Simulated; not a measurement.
# CdO, rock salt: band edges under a change of volume

How fast do the gaps move when the cell is scaled evenly? The geometries come from the semilocal relaxation.

Calculated with an electronic-structure code, HSE06, PAW files of the set soft_1, cutoff 600 eV, Fermi–Dirac smearing 0.02 eV, k-mesh 7×7×7, no spin polarisation, no spin-orbit coupling.

Reference cell, relaxed at zero pressure with PBEsol (Fm-3m): a = 3.3167 Å, b = 3.3167 Å, c = 3.3167 Å, α = 60.00°, β = 60.00°, γ = 60.00°.

```csv
atom,x,y,z
Cd,0.0000,0.0000,0.0000
O,0.5000,0.5000,0.5000
```

Levels are read on the k-mesh and along lines from Γ to X = (0.5, 0, 0.5), L = (0.5, 0.5, 0.5), K = (0.375, 0.375, 0.75) and W = (0.5, 0.25, 0.75) in the reciprocal basis of this cell (the letters only name these points), and count from the highest filled level.

```
ln(V/V0)  gap (eV)  direct gap at Γ (eV)
 −0.0619     1.087                 2.775
 −0.0202     0.974                 2.470
  0.0000     0.920                 2.330
  0.0198     0.867                 2.196
  0.0392     0.816                 2.068
  0.0583     0.766                 1.947
```

**Question.** Fit the direct gap at Γ and give it at ln(V/V0) = −0.0408, a row left out above.

A straight line through the 6 rows: the means are 0.005867 for ln(V/V0) and 2.2977 for the level, Σ(Δx)² = 0.009361 and ΣΔxΔy = −0.06449, so the slope is −0.06449/0.009361 = −6.8892 and the intercept 2.2977 − (−6.8892)(0.005867) = 2.3381.

The slope is the volume deformation potential of this gap, −6.89 eV, as a mean over the range. The line gives 2.619 eV. The run itself gives 2.619 eV, so the estimate misses by 0.000 eV; the fitted rows themselves lie up to 0.011 eV off the law.

The gap lies below the direct one at Γ in every row.

Wall times in the study that this comes from, which may hold more runs than are used here (CdO, 2 atoms, cutoff 600 eV), all on 8 threads of Arm Neoverse V1, shared host:

| run | level | k-mesh | runs | wall time |
| --- | --- | --- | --- | --- |
| cell relaxation | PBEsol | 10×10×10 | 1 | 2 s |
| relaxation of atoms | PBEsol | 10×10×10 | 7 | 0.55 to 0.7 s each |
| SCF and bands | HSE06 | 7×7×7 | 7 | 3.7 to 3.9 min each |

[Logs are printed without paths, hosts, clocks, repeated set-up lines and the standing remarks that a program may print on its own settings, such as how far it seeks lower states.]
